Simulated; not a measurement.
# Pt(100) / 4.5 Å vacuum / Pt(100): how long must the leads be?

How does the current of Pt(100) / 4.5 Å vacuum / Pt(100) move with the leads' length?

Calculated with an electronic-structure code; plane-wave DFT, PBE, PAW files; density and current solved under bias between two reservoirs (Landauer), atoms on ideal sites.

## Step 1: Starting point

The cell holds 18 atoms: 18 Pt. Its edges and angles: a = 2.773 Å, b = 2.773 Å, c = 49.874 Å, α = 90.0°, β = 90.0°, γ = 90.0°. It derives from Pt. Regions: left lead, 9 atoms (9 Pt); right lead, 9 atoms (9 Pt). Vacuum lies along c.

## Step 2: Leads of 15.7 Å

The density is solved on a 7×7 mesh with one point along the slab's normal, since vacuum closes the cell; the transmission takes a finer 16×16 mesh, because tunnelling weighs small parts of the zone. The current is taken at 300 K, and the energy step of 0.036 eV resolves that Fermi function; the density is filled with the wider smearing of 0.1 eV, which the coarser mesh needs. The outer part of each lead acts as a reservoir. Here each lead spans 15.7 Å between its outer planes; longer leads screen the junction better and cost more bands and plane waves.

Input file input.yaml:

```yaml
crystal:
  lattice:
    - [2.7731313745, 0.0, 0.0]
    - [0.0, 2.7731313745, 0.0]
    - [0.0, 0.0, 49.8744]
  atoms:
    - { symbol: Pt, position: [0.0, 0.0, 0.1403525656] }
    - { symbol: Pt, position: [0.5, 0.5, 0.1796693294] }
    - { symbol: Pt, position: [0.0, 0.0, 0.2189860931] }
    - { symbol: Pt, position: [0.5, 0.5, 0.2583028568] }
    - { symbol: Pt, position: [0.0, 0.0, 0.2976196205] }
    - { symbol: Pt, position: [0.5, 0.5, 0.3369363842] }
    - { symbol: Pt, position: [0.0, 0.0, 0.3762531479] }
    - { symbol: Pt, position: [0.5, 0.5, 0.4155699116] }
    - { symbol: Pt, position: [0.0, 0.0, 0.4548866753] }
    - { symbol: Pt, position: [0.0, 0.0, 0.5451133247] }
    - { symbol: Pt, position: [0.5, 0.5, 0.5844300884] }
    - { symbol: Pt, position: [0.0, 0.0, 0.6237468521] }
    - { symbol: Pt, position: [0.5, 0.5, 0.6630636158] }
    - { symbol: Pt, position: [0.0, 0.0, 0.7023803795] }
    - { symbol: Pt, position: [0.5, 0.5, 0.7416971432] }
    - { symbol: Pt, position: [0.0, 0.0, 0.7810139069] }
    - { symbol: Pt, position: [0.5, 0.5, 0.8203306706] }
    - { symbol: Pt, position: [0.0, 0.0, 0.8596474344] }
kpoints:
  mp_grid: { grid: [7, 7, 1] }
hamiltonian:
  xc: pbe
scf:
  occupations: { method: fermi_dirac, width: 0.1 }
  max_iter: 80
output:
  current_voltage:
    leads: [[3, 5], [12, 14]]
    bias: [0.5]
    kmesh: [16, 16]
    de: 0.036
    electrode_ends: [8, 9]
  write_potential: true
  write_density: true
  volumetric_format: npy
```

The run is started by

```sh
$ dft run input.yaml --threads 4 --pin off --max-ram 15360MiB --backend cpu --events-out ev --progress --plain --runs-dir out
```

Numbers of over 12 decimals in the logs are rounded to 6 here.

Output:

```text
Engine: dft, aarch64-unknown-linux-gnu
Pseudopotentials: kind: paw
Pseudopotential: Pt, paw, valence charge 18, recommended cutoff 420 eV (normal), Pt.paw
Functional definition: PBE
  parameter kappa = 0.804
  parameter beta = 0.066725
  exchange = pbe_x(kappa = kappa, mu = beta*pi^2/3)
  correlation = pbe_c(beta = beta)
Crystal: 18 atoms, lattice volume = 383.547 Å³
Basis set: ecut = 420 eV, 7635 PW (Γ)
Bands: 195, of which v1, the nominal top of the filled ones, is band 162 counted from 1 (161 counted from 0)
Symmetry: 16 space group operations
Space group: P4/mmm (ITA 123), of the structure as read, at distance tolerance 7.3e-5 Å
k-points: 10 of 49
Non-local potential: Pt, projectors of the file, l = 0: 3, l = 1: 2, l = 2: 2, l = 3: 1
PAW form: soft (Blöchl's): semilocal exchange-correlation on the pseudo side does not see the compensation charge
PAW one-centre angular grid: Pt, 590 points (default); XC on 64 Gauss nodes
Initial density: superposition of atomic densities (neutral atoms: chi_scale 0, normalization atom), corrected by the library's trained network
Initial wavefunctions: pseudopotential atomic-orbital guess
Functional: x = pbe(κ = 0.804, μ = 0.219515), c = pbe(β = 0.066725)
SCF iter   1: F=—  HF=-225411.446566 eV  |F-HF|=—  |Δ(HF+E_count)|=         —  Δρ=2.12e-2  dr2=4.72e1  ethr=1.77e-3  ⟨swp⟩=7.2  Hψ=7605  notcnv=0  defer=56
preconditioner: auto → LDOS  [metal: Δε(μ)=0.009 eV  Ē_g=8.031 eV  σ=0.100 eV  W_gap=0.02  n_scr=126 (ndim 8)  ℏωp=25.4 eV  f_vac=0.254  D(μ)=30.68/eV (n_scr^D=388)  β→1.0]
SCF iter   2: F=—  HF=-225411.114132 eV  |F-HF|=—  |Δ(HF+E_count)|=   3.32e-1  Δρ=5.19e-3  dr2=3.60e-1  ethr=1.77e-3  ⟨swp⟩=2.0  Hψ=2293  notcnv=0  defer=114
SCF iter   3: F=—  HF=-225411.117849 eV  |F-HF|=—  |Δ(HF+E_count)|=   3.72e-3  Δρ=2.80e-3  dr2=1.38e-1  ethr=1.11e-4  ⟨swp⟩=2.3  Hψ=2777  notcnv=0  defer=135
SCF iter   4: F=—  HF=-225411.102918 eV  |F-HF|=—  |Δ(HF+E_count)|=   1.49e-2  Δρ=8.69e-4  dr2=1.31e-2  ethr=4.27e-5  ⟨swp⟩=2.0  Hψ=2700  notcnv=0  defer=135
SCF iter   5: F=—  HF=-225411.102192 eV  |F-HF|=—  |Δ(HF+E_count)|=   7.26e-4  Δρ=4.10e-4  dr2=2.86e-3  ethr=4.03e-6  ⟨swp⟩=2.3  Hψ=2692  notcnv=0  defer=135
SCF iter   6: F=—  HF=-225411.102137 eV  |F-HF|=—  |Δ(HF+E_count)|=   5.50e-5  Δρ=1.69e-4  dr2=5.94e-4  ethr=8.82e-7  ⟨swp⟩=1.5  Hψ=2187  notcnv=0  defer=135
SCF iter   7: F=—  HF=-225411.102102 eV  |F-HF|=—  |Δ(HF+E_count)|=   3.53e-5  Δρ=6.20e-5  dr2=4.73e-5  ethr=1.83e-7  ⟨swp⟩=1.6  Hψ=1938  notcnv=0  defer=135
SCF iter   8: F=—  HF=-225411.101421 eV  |F-HF|=—  |Δ(HF+E_count)|=   6.81e-4  Δρ=2.42e-5  dr2=1.16e-5  ethr=1.46e-8  ⟨swp⟩=2.0  Hψ=2703  notcnv=0  defer=119
SCF iter   9: F=—  HF=-225411.101420 eV  |F-HF|=—  |Δ(HF+E_count)|=   8.56e-7  Δρ=1.16e-5  dr2=1.13e-6  ethr=3.58e-9  ⟨swp⟩=2.2  Hψ=2529  notcnv=0  defer=119
SCF iter  10: F=—  HF=-225411.101420 eV  |F-HF|=—  |Δ(HF+E_count)|=   3.84e-8  Δρ=7.49e-6  dr2=4.20e-7  ethr=3.49e-10  ⟨swp⟩=2.1  Hψ=2738  notcnv=0  defer=119
SCF iter  11: F=—  HF=-225411.101420 eV  |F-HF|=—  |Δ(HF+E_count)|=   4.44e-8  Δρ=3.49e-6  dr2=2.01e-7  ethr=1.29e-10  ⟨swp⟩=2.6  Hψ=3222  notcnv=0  defer=119
SCF iter  12: F=-225411.101420 eV  HF=-225411.101420 eV  |F-HF|=1.57e-8  |Δ(HF+E_count)|=   2.71e-8  Δρ=9.88e-7  dr2=1.71e-8  ethr=3.09e-11  ⟨swp⟩=11.3  Hψ=6674  notcnv=0
SCF 1 converged in 12 iterations: F = -225411.101420 eV  dr2 = 1.71e-8
  greatest PAW one-centre occupation: 1.000 electrons in one spin orbital (limit 2), on the Pt atom at site 11 (counted from 0), in its partial waves of l = 0
bias +0 V, iteration  1: dr2 2.94e-1 eV, mean Fermi level 14.9003 eV
bias +0 V, iteration  2: dr2 1.28e-2 eV, mean Fermi level 14.8977 eV
bias +0 V, iteration  3: dr2 5.34e-3 eV, mean Fermi level 14.9046 eV
bias +0 V, iteration  4: dr2 8.44e-4 eV, mean Fermi level 14.9015 eV
bias +0 V, iteration  5: dr2 9.90e-5 eV, mean Fermi level 14.9026 eV
bias +0 V, iteration  6: dr2 3.49e-5 eV, mean Fermi level 14.9019 eV
bias +0 V, iteration  7: dr2 1.19e-5 eV, mean Fermi level 14.9025 eV
bias +0 V, iteration  8: dr2 7.08e-7 eV, mean Fermi level 14.9022 eV
bias +0 V, iteration  9: dr2 2.83e-6 eV, mean Fermi level 14.9023 eV
bias +0 V, iteration 10: dr2 2.78e-7 eV, mean Fermi level 14.9022 eV
bias +0 V, iteration 11: dr2 8.10e-7 eV, mean Fermi level 14.9023 eV
bias +0 V, iteration 12: dr2 2.10e-7 eV, mean Fermi level 14.9022 eV
bias +0 V, iteration 13: dr2 1.11e-7 eV, mean Fermi level 14.9022 eV
bias +0 V, iteration 14: dr2 1.05e-8 eV, mean Fermi level 14.9022 eV
bias +0.5 V, iteration  1: dr2 8.46e2 eV, mean Fermi level 14.9329 eV
bias +0.5 V, iteration  2: dr2 5.14e2 eV, mean Fermi level 14.9167 eV
bias +0.5 V, iteration  3: dr2 2.53e1 eV, mean Fermi level 14.9040 eV
bias +0.5 V, iteration  4: dr2 1.14e-1 eV, mean Fermi level 14.9024 eV
bias +0.5 V, iteration  5: dr2 1.62e-3 eV, mean Fermi level 14.9015 eV
bias +0.5 V, iteration  6: dr2 3.53e-4 eV, mean Fermi level 14.9017 eV
bias +0.5 V, iteration  7: dr2 2.86e-4 eV, mean Fermi level 14.9018 eV
bias +0.5 V, iteration  8: dr2 3.85e-6 eV, mean Fermi level 14.9018 eV
bias +0.5 V, iteration  9: dr2 1.25e-6 eV, mean Fermi level 14.9017 eV
bias +0.5 V, iteration 10: dr2 1.51e-7 eV, mean Fermi level 14.9018 eV
bias +0.5 V, iteration 11: dr2 1.19e-8 eV, mean Fermi level 14.9017 eV
transmission: 149 of 1485 steps passed
transmission: 297 of 1485 steps passed
[...]
transmission: 1530 of 1530 steps passed
WARN: The output density's exchange-correlation potential varies sharply where the density is thin. Do not read a vacuum level from v_tot or v_xc, or from such a field of the output density. On a cell that repeats whose density bears no net charge and no dipole along the vacuum's axis use v_es (v_loc + v_h of the components); under efield.dipole_correction with no amplitude use v_es + v_field, which holds any externa [...]
SCF converged after 12 iterations
Free energy (F): -225411.101420 eV
Harris-Foulkes:  -225411.101420 eV  (|F-HF|=1.57e-8)
Internal energy: -225410.079388 eV  (E = F + TS)
E sigma→0 (E₀):  -225410.590404 eV
Entropy (-TS):   -1.022032 eV (-56.780 meV/atom)
Fermi energy:    14.891551 eV
--- Per-component energies (eV) ---
  E_band       = -5017.634680
  E_kinetic    = 11480.175516
  E_local      = -529048.066276  (includes V_loc(G=0)·N_el)
  E_nonlocal   = 3600.866028
  E_hartree    = 259796.104142
  E_xc         = -4710.017645
  E_vxc        = -5448.105817  (∫ρ·V_xc dr)
  E_paw        = -170173.454353  (= ΣΔE_a)
  E_vpaw       = -5194.662286  (= ΣTr[D̂ρ^β])
  E_aug_tail   = 0.003639  (compensation charges beyond the density's cutoff)
  E_ewald      = 203644.309561
  E_smearing   = -1.022032  (= −TS)
  E_closure    = -0.000000  (closes the sum)
  Σ components = -225411.101420   (vs F -225411.101420, Δ=0.00e0)
--- Band table (eV; the first three rows and the last of 10) ---
  k-point 0: bands = [... 158 lower, 14.4624, 14.4624, 14.4747, 14.4747, 14.6931, 14.7221, 14.7221, 14.9519, ... 29 higher]
  k-point 1: bands = [... 158 lower, 14.1460, 14.1462, 14.3062, 14.4862, 14.4863, 14.5279, 14.5849, 14.5863, ... 29 higher]
  k-point 2: bands = [... 158 lower, 14.3257, 14.3274, 14.3811, 14.5232, 14.6478, 14.6489, 14.7250, 14.7258, ... 29 higher]
  k-point 9: bands = [... 158 lower, 15.4876, 15.4878, 15.5321, 15.5322, 16.0642, 16.0854, 17.2813, 17.3154, ... 29 higher]
--- Current–voltage curve ---
  leads      : [3, 5] from 7.00 to 22.69 and [12, 14] from 27.19 to 42.87 Å, reservoirs outside 16.69 and 33.19
  electrodes : end at 22.69 and 27.19 Å
  density    : 212 bands, filled at a thermal energy of 1.000e-1 eV; current at 300 K
  bias (V)   current (A)   every other point   every other energy   edges, levels   drop (V)   electrons moved   misfit (meV)   iterations
        +0      0.0000e0            0.0000e0             0.0000e0        0.0000e0     +0.000            0.00e0         1703.5   14
      +0.5     5.0235e-6           4.8162e-6            5.0320e-6       1.3927e-8     +0.483           9.58e-3         1715.3   11
  At 0 V the conductance is 1.2004e-5 S, 1.5609e14 S/m².
```

The job ended after 8.8 min (4 threads of Arm Neoverse V2, shared host; peak memory 2.3 GiB; 19 min of CPU time).

The run finished; it serves as a test, and its numbers are not taken as the result.

## Step 3: Leads of 23.5 Å

Here each lead spans 23.5 Å between its outer planes; longer leads screen the junction better and cost more bands and plane waves.

System of this step: Pt(100) / 4.5 Å vacuum / Pt(100). The cell holds 26 atoms: 26 Pt. Cell: a = 2.773 Å, b = 2.773 Å, c = 65.562 Å, α = 90.0°, β = 90.0°, γ = 90.0°. It derives from Pt. Regions: left lead, 13 atoms (13 Pt); right lead, 13 atoms (13 Pt). Vacuum lies along c.

Input file input.yaml:

```yaml
crystal:
  lattice:
    - [2.7731313745, 0.0, 0.0]
    - [0.0, 2.7731313745, 0.0]
    - [0.0, 0.0, 65.5616]
  atoms:
    - { symbol: Pt, position: [0.0, 0.0, 0.1067698165] }
    - { symbol: Pt, position: [0.5, 0.5, 0.1366790926] }
    - { symbol: Pt, position: [0.0, 0.0, 0.1665883688] }
    - { symbol: Pt, position: [0.5, 0.5, 0.196497645] }
    - { symbol: Pt, position: [0.0, 0.0, 0.2264069211] }
    - { symbol: Pt, position: [0.5, 0.5, 0.2563161973] }
    - { symbol: Pt, position: [0.0, 0.0, 0.2862254734] }
    - { symbol: Pt, position: [0.5, 0.5, 0.3161347496] }
    - { symbol: Pt, position: [0.0, 0.0, 0.3460440258] }
    - { symbol: Pt, position: [0.5, 0.5, 0.3759533019] }
    - { symbol: Pt, position: [0.0, 0.0, 0.4058625781] }
    - { symbol: Pt, position: [0.5, 0.5, 0.4357718543] }
    - { symbol: Pt, position: [0.0, 0.0, 0.4656811304] }
    - { symbol: Pt, position: [0.0, 0.0, 0.5343188696] }
    - { symbol: Pt, position: [0.5, 0.5, 0.5642281457] }
    - { symbol: Pt, position: [0.0, 0.0, 0.5941374219] }
    - { symbol: Pt, position: [0.5, 0.5, 0.6240466981] }
    - { symbol: Pt, position: [0.0, 0.0, 0.6539559742] }
    - { symbol: Pt, position: [0.5, 0.5, 0.6838652504] }
    - { symbol: Pt, position: [0.0, 0.0, 0.7137745266] }
    - { symbol: Pt, position: [0.5, 0.5, 0.7436838027] }
    - { symbol: Pt, position: [0.0, 0.0, 0.7735930789] }
    - { symbol: Pt, position: [0.5, 0.5, 0.803502355] }
    - { symbol: Pt, position: [0.0, 0.0, 0.8334116312] }
    - { symbol: Pt, position: [0.5, 0.5, 0.8633209074] }
    - { symbol: Pt, position: [0.0, 0.0, 0.8932301835] }
kpoints:
  mp_grid: { grid: [7, 7, 1] }
hamiltonian:
  xc: pbe
scf:
  occupations: { method: fermi_dirac, width: 0.1 }
  max_iter: 80
output:
  current_voltage:
    leads: [[5, 7], [18, 20]]
    bias: [0.5]
    kmesh: [16, 16]
    de: 0.036
    electrode_ends: [12, 13]
  write_potential: true
  write_density: true
  volumetric_format: npy
```

Output:

```text
[...]
Crystal: 26 atoms, lattice volume = 504.186 Å³
Basis set: ecut = 420 eV, 10031 PW (Γ)
Bands: 281, of which v1, the nominal top of the filled ones, is band 234 counted from 1 (233 counted from 0)
Symmetry: 16 space group operations
[...]
k-points: 10 of 49
[...]
SCF iter   1: F=—  HF=-325595.714203 eV  |F-HF|=—  |Δ(HF+E_count)|=         —  Δρ=2.15e-2  dr2=1.16e2  ethr=1.77e-3  ⟨swp⟩=7.1  Hψ=10754  notcnv=0  defer=123
[...]
SCF iter  11: F=-325595.239199 eV  HF=-325595.239199 eV  |F-HF|=2.64e-8  |Δ(HF+E_count)|=   1.69e-9  Δρ=1.49e-6  dr2=3.05e-8  ethr=2.14e-11  ⟨swp⟩=3.6  Hψ=5693  notcnv=0
SCF 1 converged in 11 iterations: F = -325595.239199 eV  dr2 = 3.05e-8
[...]
bias +0 V, iteration  1: dr2 2.34e-1 eV, mean Fermi level 16.9414 eV
bias +0 V, iteration  2: dr2 5.29e-3 eV, mean Fermi level 16.9398 eV
bias +0 V, iteration  3: dr2 4.30e-3 eV, mean Fermi level 16.9437 eV
bias +0 V, iteration  4: dr2 2.52e-4 eV, mean Fermi level 16.9423 eV
bias +0 V, iteration  5: dr2 5.67e-5 eV, mean Fermi level 16.9427 eV
bias +0 V, iteration  6: dr2 8.79e-6 eV, mean Fermi level 16.9426 eV
bias +0 V, iteration  7: dr2 2.40e-6 eV, mean Fermi level 16.9427 eV
bias +0 V, iteration  8: dr2 1.46e-7 eV, mean Fermi level 16.9426 eV
bias +0 V, iteration  9: dr2 2.47e-8 eV, mean Fermi level 16.9426 eV
bias +0.5 V, iteration  1: dr2 2.21e3 eV, mean Fermi level 16.9757 eV
bias +0.5 V, iteration  2: dr2 3.39e2 eV, mean Fermi level 16.9506 eV
bias +0.5 V, iteration  3: dr2 5.64e0 eV, mean Fermi level 16.9404 eV
bias +0.5 V, iteration  4: dr2 1.17e-1 eV, mean Fermi level 16.9428 eV
bias +0.5 V, iteration  5: dr2 4.37e-3 eV, mean Fermi level 16.9427 eV
bias +0.5 V, iteration  6: dr2 2.85e-4 eV, mean Fermi level 16.9428 eV
bias +0.5 V, iteration  7: dr2 3.38e-4 eV, mean Fermi level 16.9429 eV
bias +0.5 V, iteration  8: dr2 1.22e-5 eV, mean Fermi level 16.9427 eV
bias +0.5 V, iteration  9: dr2 1.27e-5 eV, mean Fermi level 16.9428 eV
bias +0.5 V, iteration 10: dr2 4.37e-7 eV, mean Fermi level 16.9427 eV
bias +0.5 V, iteration 11: dr2 1.01e-7 eV, mean Fermi level 16.9427 eV
bias +0.5 V, iteration 12: dr2 6.62e-9 eV, mean Fermi level 16.9427 eV
transmission: 194 of 1935 steps passed
transmission: 387 of 1935 steps passed
[...]
transmission: 1935 of 1935 steps passed
[...]
SCF converged after 11 iterations
Free energy (F): -325595.239199 eV
[...]
Internal energy: -325593.766762 eV  (E = F + TS)
E sigma→0 (E₀):  -325594.502981 eV
Entropy (-TS):   -1.472437 eV (-56.632 meV/atom)
Fermi energy:    16.936288 eV
[...]
--- Band table (eV; the first three rows and the last of 10) ---
  k-point 0: bands = [... 230 lower, 16.4898, 16.4898, 16.4962, 16.5585, 16.5585, 16.7089, 16.7229, 16.7229, ... 43 higher]
  k-point 1: bands = [... 230 lower, 16.2101, 16.2424, 16.2427, 16.3433, 16.4801, 16.4801, 16.6073, 16.6081, ... 43 higher]
  k-point 2: bands = [... 230 lower, 16.4556, 16.4569, 16.5092, 16.6131, 16.6419, 16.6420, 16.7287, 16.7299, ... 43 higher]
  k-point 9: bands = [... 230 lower, 17.5518, 17.5519, 17.5691, 17.5692, 17.8889, 17.9019, 18.7438, 18.7642, ... 43 higher]
--- Current–voltage curve ---
[...]
electrodes : end at 30.53 and 35.03 Å
  density    : 286 bands, filled at a thermal energy of 1.000e-1 eV; current at 300 K
[...]
At 0 V the conductance is 1.2023e-5 S, 1.5634e14 S/m².
```

Run time: 12 min. Hardware: 4 threads; peak memory 3.9 GiB.

This step gave:

| Property | Result |
| --- | --- |
| free energy | -325595.2392 eV |
| energy at zero smearing | -325594.5030 eV |
| Fermi energy | 16.94 eV |
| conductance at 0 V | 1.56e14 S/m² |
| conductance at 0 V per cell | 0.1552 G₀ |
| current at 0.5 V | 5.07e-6 A |
| voltage drop at 0.5 V | 0.4845 V |
| cell area | 7.690 Å² |
| I/V at the lowest positive bias, per cell | 0.1309 G₀ |

Cell area 7.690 Å². Table of current through one cell, I by bias:

```
bias (V)  current through one cell, I (μA)
   0.000                                 0
   0.500                              5.07
```

Curves for up to five of the biases; the window between the two Fermi levels is ±V/2. The transmission per spin, zone mean by energy, zero at the mean Fermi level; read off at these points:

```
energy (eV)    0 V  0.5 V
     -0.540      -  0.261
     -0.504      -  0.245
     -0.468      -  0.222
     -0.432      -  0.229
     -0.396      -  0.192
     -0.360      -  0.176
     -0.324      -  0.171
     -0.288  0.220  0.180
     -0.252  0.214  0.164
     -0.216  0.197  0.167
     -0.180  0.195  0.139
     -0.144  0.196  0.136
     -0.108  0.185  0.138
     -0.072  0.167  0.127
     -0.036  0.174  0.116
      0.000  0.159  0.127
      0.036  0.135  0.133
      0.072  0.122  0.134
      0.108  0.122  0.130
      0.144  0.119  0.121
      0.180  0.114  0.116
      0.216  0.117  0.112
      0.252  0.113  0.112
      0.288  0.111  0.108
      0.324      -  0.106
      0.360      -  0.109
      0.396      -  0.108
      0.432      -  0.106
      0.468      -  0.108
      0.504      -  0.108
      0.540      -  0.107
```

Table of open channels of the leads at 0 V, zone mean by energy, zero at the Fermi level:

```
energy (eV)  channels left  channels right
     -0.288           2.34            2.34
     -0.252           2.44            2.44
     -0.216           2.33            2.33
     -0.180           2.42            2.42
     -0.144           2.52            2.52
     -0.108           2.55            2.55
     -0.072           2.30            2.30
     -0.036           2.18            2.18
      0.000           2.11            2.11
      0.036           1.75            1.75
      0.072           1.69            1.69
      0.108           1.43            1.43
      0.144           1.35            1.35
      0.180           1.25            1.25
      0.216           1.18            1.18
      0.252           1.18            1.18
      0.288           1.13            1.13
```

The Hartree potential energy less that at 0 V, planar mean, 0.5 V by z:

```
z (Å)  Hartree potential energy less that at 0 V, planar mean, 0.5 V (eV)
    0                                                             0.00113
    2                                                              0.0916
    4                                                               0.182
    6                                                               0.249
    8                                                               0.250
   10                                                               0.250
   12                                                               0.248
   14                                                               0.246
   16                                                               0.244
   18                                                               0.242
   20                                                               0.241
   22                                                               0.241
   24                                                               0.241
   26                                                               0.242
   28                                                               0.242
   30                                                               0.236
   32                                                               0.160
   34                                                              -0.217
   36                                                              -0.236
   38                                                              -0.241
   40                                                              -0.241
   42                                                              -0.240
   44                                                              -0.241
   46                                                              -0.241
   48                                                              -0.243
   50                                                              -0.245
   52                                                              -0.247
   54                                                              -0.249
   56                                                              -0.249
   58                                                              -0.249
   60                                                              -0.241
   62                                                              -0.160
   64                                                             -0.0696
```

The biased cycles converged, and the potential of a lead differs from one period to the next by at most 38 meV, within some hundredths of an eV as wanted.

(Part 1 of 2 ends here.)

[Logs are printed without paths, hosts, clocks, repeated set-up lines and the standing remarks that a program may print on its own settings, such as how far it seeks lower states.]

[Hosts, paths, dates, database ids (printed as entryN), source tags and the programs' standing remarks are cut or masked in the printed files.]
